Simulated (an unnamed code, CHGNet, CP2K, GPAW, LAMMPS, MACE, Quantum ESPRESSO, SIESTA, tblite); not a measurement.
# Running glassy 25SiO2-50B2O3-12CaO-12Na2O (mol %) (62 atoms) with GPAW, part 2 of 2

Aim: run glassy 25SiO2-50B2O3-12CaO-12Na2O (mol %) (62 atoms) in GPAW and see how near its forces come to a plane-wave reference.

Program: GPAW 26.7.0; the method stands at each step. Banners, paths, timers and routine set-up lines are dropped from the logs unmarked, and long logs keep their key lines alone; longer cuts are marked.

So far. Step 3 (PBE, LCAO dzp, h 0.25 Å): Against the first run (21 %), the force difference from the reference is 45 %: the grid matters here. Step 4 (PBE, LCAO dzp, h 0.18 Å, other mixer settings): Against the first run (21 %), the force difference from the reference is 21 % (13 SCF steps against 9): another solver or mixer reaches the same state.

### 5. PBE, LCAO szp(dzp), h 0.18 Å

Method: Kohn-Sham DFT, PBE, PAW, atomic orbitals (szp(dzp)).

Contents of run.py:

```python
import numpy as np
from ase.io import read
from gpaw import GPAW, FermiDirac

atoms = read("structure.xyz")
atoms.calc = GPAW(
    mode="lcao",
    basis="szp(dzp)",
    h=0.18,
    xc="PBE",
    kpts={"size": (1, 1, 1), "gamma": True},
    occupations=FermiDirac(0.05),
    maxiter=200,
    symmetry={"point_group": False},
    txt="gpaw.txt",
)
energy = atoms.get_potential_energy(force_consistent=True)
forces = atoms.get_forces()
print(f"energy {energy:.6f} eV")
print("forces (eV/A)")
for i, (a, f) in enumerate(zip(atoms, forces)):
    print(f"{i:4d} {a.symbol:2s} {f[0]:10.5f} {f[1]:10.5f} {f[2]:10.5f}")
print(f"Fermi level {atoms.calc.get_fermi_level():.4f} eV")
for k in range(len(atoms.calc.get_ibz_k_points())):
    for s in range(atoms.calc.get_number_of_spins()):
        e = atoms.calc.get_eigenvalues(kpt=k, spin=s)
        n = np.searchsorted(e, atoms.calc.get_fermi_level())
        print(f"k {k} spin {s} levels about the Fermi level:", np.round(e[max(n - 6, 0):n], 4).tolist(), "|", np.round(e[n:n + 6], 4).tolist())
```

Contents of structure.xyz:

```xyz
62
Lattice="8.94046 0.00000 0.00000 0.00000 8.94046 0.00000 0.00000 0.00000 8.94046" Properties=species:S:1:pos:R:3 pbc="T T T"
[... 62 atom lines left out: the same atoms as in the first run ...]
```

Command:

```sh
$ OMP_NUM_THREADS=1 python run.py > output.txt
```

Log:

```text
energy -416.744637 eV
forces (eV/A)
   0 Si   -1.22809    1.13498   -1.10711
   1 Si   -1.16824   -0.47663   -1.32112
   2 Si    2.19047   -0.38943    1.33414
   3 Si    0.62822    0.32301    0.06070
   4 B     0.48801    0.91501    0.32827
   5 B    -3.32329   -0.26913    2.67061
   6 B    -2.16398    0.91788   -1.54205
   7 B     0.74717    0.14667    0.46878
   8 B     2.44118    0.19047    2.79282
   9 B    -0.71887   -1.18629   -0.59774
  10 B    -0.32948   -0.42392    1.13315
  11 B    -2.22767   -0.91861    0.62024
  12 B    -0.80099   -1.30966    1.07091
  13 B     0.00692   -2.17088   -0.79703
  14 B    -0.87079    0.61703    0.58927
  15 B     0.50336    1.95230   -0.23521
  16 B     0.17930   -0.01185    1.58088
  17 B     0.40691    0.80408    0.55662
  18 B     1.72156   -2.74633   -3.11348
  19 B     1.05506   -0.77419   -3.72666
  20 Ca   -0.91317    0.75087    0.63294
  21 Ca    0.05131    0.32379   -0.73841
  22 Na    0.00345   -0.22827   -0.47156
  23 Na   -0.04042   -0.67315    0.18804
[...]
54 O     1.32674   -0.71171    0.97469
  55 O     0.58383   -0.11009   -1.40543
  56 O    -1.12352   -0.47847   -1.65263
  57 O     1.45039   -0.13179    0.20560
  58 O    -0.04197    1.28082    1.29049
  59 O     0.02342   -0.46667   -1.79035
  60 O    -2.09461    0.33447    3.26924
  61 O    -1.00208   -0.70786    1.63150
Fermi level 3.7556 eV
k 0 spin 0 levels about the Fermi level: [1.9289, 2.0459, 2.0843, 2.1952, 2.3087, 2.537] | [6.2746, 6.6121, 6.8885, 7.4624, 7.5168, 7.7924]
```

gpaw.txt:

```text
Input parameters:
  mode=LCAO(),
  basis={'default': 'szp(dzp)'},
  h=0.18,
  kpts=MonkhorstPack(size=(1, 1, 1), gamma=True),
  maxiter=200,
  occupations=Occupations(name='fermi-dirac', width=0.05, fixmagmom=False),
  symmetry=Symmetry(point_group=False),
  xc=XC(name='PBE')
Unit cell  # Å
| periodic |        x |        y |        z |  lengths |    angles |
[... lines left out ...]
  Fermi-Dirac:
[... lines left out ...]
convergence criteria:
- Maximum [total energy] change in last 3 cyles: 0.0005 eV / valence electron
[... lines left out ...]
Converged in 9 steps
[... lines left out ...]
  Free energy:    -416.744637
  Extrapolated:   -416.744637
dipole moment: (15.260023, -28.516758, 31.460773)  # |e|*Ang
Fermi level: 3.756
Eigenvalues  # (at kpt = [0.000, 0.000, 0.000])
| band index |      eig [eV] | occ [0-2] |
|------------|---------------|-----------|
|          0 |       -37.262 |     2.000 |
|        ... |               |           |
|        156 |         1.754 |     2.000 |
|        157 |         1.845 |     2.000 |
[...]
|        171 |         7.972 |     0.000 |
|        ... |               |           |
|        200 |        11.642 |     0.000 |
Gap: 3.738 eV
Transition (v -> c):
  (s=0, k=0, n=163, [0.00, 0.00, 0.00]) -> (s=0, k=0, n=164, [0.00, 0.00, 0.00])
No difference between direct/indirect transitions
```

Numbers from this run, and their distance from the reference:

```yaml
r_m_s_force_component: 1.231 eV/Å
r_m_s_difference_of_force_components: 433.8 meV/Å
longest_difference_of_force_vectors: 1610 meV/Å
force_difference_over_r_m_s_force: 41.74 %
slope_of_forces_against_the_reference_s: 1.115
correlation_of_force_components: 0.9408
spacing_of_highest_filled_and_lowest_empty_level: 3.738 eV
gap_difference: -0.0321 eV
```

This is a coarse setting, run to see what it loses.

Against the first run (21 %), the force difference from the reference is 42 %, with 576 basis functions against 854: the smaller basis costs accuracy.

The forces add up to 0.79 eV/Å instead of zero, usually a sign of too coarse a grid.

### 6. Side by side

Differences are against the plane-wave reference, forces as r.m.s. over components; share is that over the reference's r.m.s. force, slope the least-squares factor from reference forces to these. Total energies of different programs have different zeros and aren't compared.

```csv
run,"Δ force, r.m.s. (meV/Å)",share (%),slope,Δ gap (eV),cores
reference,-,-,-,-,4
"GPAW PBE, LCAO dzp, h 0.18 Å",222,21.3,1.047,-0.0662,1
"GPAW PBE, LCAO dzp, h 0.25 Å (coarse)",463,44.5,1.068,-0.0703,1
"GPAW PBE, LCAO dzp, h 0.18 Å, other mixer settings",222,21.3,1.046,-0.0664,1
"GPAW PBE, LCAO szp(dzp), h 0.18 Å (coarse)",434,41.7,1.115,-0.0321,1
```

Rows marked coarse were listed beforehand as settings not expected to be converged; some can still land near the reference.

Within one program, basis, potentials and functional, energies share a zero. Each run against its twin at the usual cutoff or grid and solver:

```csv
run,twin,Δ energy (meV/atom),"Δ force, r.m.s. (meV/Å)"
"GPAW PBE, LCAO dzp, h 0.25 Å","LCAO dzp, h 0.18 Å",325,397
"GPAW PBE, LCAO dzp, h 0.18 Å, other mixer settings","LCAO dzp, h 0.18 Å",0,1.08
```

### 7. What came out

| Property | Result |
| --- | --- |
| nearest in forces | a tie at 21 % of 2 runs: GPAW PBE, LCAO dzp, h 0.18 Å; GPAW PBE, LCAO dzp, h 0.18 Å, other mixer settings |

**Reading.** The PBE runs in local orbitals, coarse settings apart, differ by 21 % in each run; basis, grid and potentials can all enter. Runs with settings chosen to be coarse differ by 42 % (GPAW PBE, LCAO szp(dzp), h 0.18 Å) to 45 % (GPAW PBE, LCAO dzp, h 0.25 Å), their programs' other errors included. At the same functional, gaps differ from the reference's 3.77 eV by between -0.07 and -0.03 eV. The potentials hold different valence shells: 336 electrons in the reference, 328 in GPAW; this bears on differences. The quench rate of 20 K/ps is many orders above laboratory rates, so the cell is likely richer in defects and strain than a real sample. The network of bonds at the start is that of the classical potential that made the cell, and needn't be the one that DFT or experiment would give. The electronic-structure runs sample only Γ, in a cell whose shortest periodic width is 9 Å.

[Also dropped from logs without a mark: logging warnings of Python, and SIESTA's first energy breakdown and zero terms.]

[Logs are printed without paths, hosts, clocks, repeated set-up lines and the standing remarks that a program may print on its own settings, such as how far it seeks lower states.]

[Hosts, paths, dates, database ids (printed as entryN), source tags and the programs' standing remarks are cut or masked in the printed files.]

[This study's Quantum ESPRESSO runs used version 7.5.]
